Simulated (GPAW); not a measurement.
Entries from a set of simulations; values are calculated unless marked as measured.

## Screening of a field by VSi2As4 monolayer

The cell holds 7 atoms: 4 As, 2 Si and 1 V. Its edges and angles: a = 3.642 Å, b = 3.642 Å, c = 27.870 Å, α = 90.0°, β = 90.0°, γ = 120.0°. Vacuum lies along c.

```xyz
7
Lattice="3.6416 0.0000 0.0000 -1.8208 3.1537 0.0000 0.0000 0.0000 27.8697" Properties=species:S:1:pos:R:3
As    0.0000    0.0000    9.0000
Si    0.0000    2.1025   10.1178
As    0.0000    2.1025   12.4973
V     0.0000    0.0000   13.9349
As    0.0000    2.1025   15.3724
Si    0.0000    2.1025   17.7520
As    0.0000    0.0000   18.8697
```

```
method                                         : GPAW, PAW setups; slab in vacuum (and 2 further levels or steps)
program                                        : GPAW 26.7.0
settings of one run                            : mode pw, cutoff 400 eV, PBE, k mesh (9, 9), fermi-dirac smearing, smearing width 0.05 eV, nbands 200, dipole on, probe 6.8 Å, vac 9 Å, collinear spin, starting moments 0 0 0 1 0 0 0 μB
cost                                           : 10 runs, 82 min in all on 1 thread of Intel Xeon 6975P-C (Granite Rapids), shared host (the runs of this entry)
notes                                          : One magnetic start was tried; another order may lie lower. The layer’s cell and atoms come from the relaxation; spin-orbit coupling and temperature are left out.
work function, upper and lower face            : 4.960 and 4.968 eV
dipole along the normal                        : 3.8e-4 e Å, near the numerical noise
induced dipole per field                       : 0.760 e Å per V/Å
out-of-plane polarisability per area, α/(ε0 A) : 12.0 Å
```

The field induces 0.760 e Å per V/Å, a polarisable thickness α/(ε0 A) of 12.0 Å beside 9.87 Å between the outermost nuclei. A perfect conductor would give the distance between its two image planes; a dielectric of thickness t gives t(1 - 1/ε). The induced dipole is linear in the field over this range.

[Logs are printed without paths, hosts, clocks, repeated set-up lines and the standing remarks that a program may print on its own settings, such as how far it seeks lower states.]

[Hosts, paths, dates, database ids (printed as entryN), source tags and the programs' standing remarks are cut or masked in the printed files.]
